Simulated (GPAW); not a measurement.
## alpha-In2Te3 ferroelectric layer monolayer: dipole along the normal against field, fitted and tested on a withheld row

System: alpha-In2Te3 ferroelectric layer monolayer, 3 Te and 2 In in the cell. Cell as run: a = 4.389, b = 4.389, c = 21.378 Å, angles 90.0, 90.0, 120.0°, 5 atoms. From the study “Screening of a field by alpha-In2Te3 ferroelectric layer monolayer”.

Method: GPAW, PAW setups; layer in a repeated cell with vacuum, relaxation of atoms and in-plane cell; induced dipole against applied field (GPAW 26.7.0). Settings shared by all rows: cutoff 400 eV. The levels nearest the Fermi level on the mesh lie 0.642 eV apart, so the slab is gapped there: the smearing puts the Fermi level inside the gap, and from either face the ionisation energy is the work function plus 0.38 eV. Both are Kohn-Sham levels on the mesh, and semilocal gaps are too small, so the affinity tends to come out too large and the ionisation energy too small. The relaxation of atoms and cell ran in a fully periodic cell without the dipole layer, so the atoms of this polar layer felt a small spurious field. The layer's cell and atoms come from the relaxation; spin-orbit coupling and temperature are left out.

Results; the value marked ? is withheld:

| field (V/Å) | dipole along the normal (e·Å) |
| --- | --- |
| -0.2 | -0.2551 |
| -0.1 | -0.1667 |
| -0.05 | -0.1225 |
| 0 | -0.0792 |
| 0.05 | ? |
| 0.1 | 0.0101 |
| 0.2 | 0.0986 |
| 0.3 | 0.1872 |

Q: What dipole along the normal should the row at field = 0.05 V/Å hold? Fit a suitable law to the other rows.

**Law.** In a weak field the induced dipole is proportional to the field, so the points should lie on a straight line whose intercept is the permanent dipole. In symbols, p = c0 + c1 F, with dipole along the normal in e·Å.

**Fit.** Least squares on 7 rows: the means are 0.0357143 for F and -0.0468 for the value; the sums about the means are Sxx = 0.183571 and Sxy = 0.162405. So c1 = Sxy/Sxx = 0.884696 and c0 = -0.0468 − c1 × 0.0357143 = -0.078396.

| field (V/Å) | computed | fit | computed − fit |
| --- | --- | --- | --- |
| -0.2 | -0.2551 | -0.25534 | 0.00024 |
| -0.1 | -0.1667 | -0.16687 | 0.00017 |
| -0.05 | -0.1225 | -0.12263 | 0.00013 |
| 0 | -0.0792 | -0.07840 | -0.00080 |
| 0.1 | 0.0101 | 0.01007 | 0.00003 |
| 0.2 | 0.0986 | 0.09854 | 0.00006 |
| 0.3 | 0.1872 | 0.18701 | 0.00019 |

The slope, 0.885 e Å²/V, is the response of the cell; times 14.40 eV Å it is a polarisability volume α of 12.7 Å³. Over the cell's area of 16.68 Å², 4πα/A = 9.59 Å, which in a slab model is d (1 − 1/ε).

**Prediction.** At field = 0.05 V/Å the law predicts -0.03416 e·Å. The computed value is -0.0341 e·Å, within one unit of its last digit of the prediction. The row lies between fitted rows, so this is an interpolation. The miss is of the size of the rounding of the printed values.

Wall times in the study that this comes from, which may hold more runs than are used here (GPAW, whole script, PBE, In2Te3, 5 atoms, k-mesh 9×9, cutoff 400 eV): 8 runs, 69 s to 3 min each, on 1 thread of Intel Xeon Platinum 8488C (Sapphire Rapids), shared host.

[Hosts, paths, dates, database ids (printed as entryN), source tags and the programs' standing remarks are cut or masked in the printed files.]
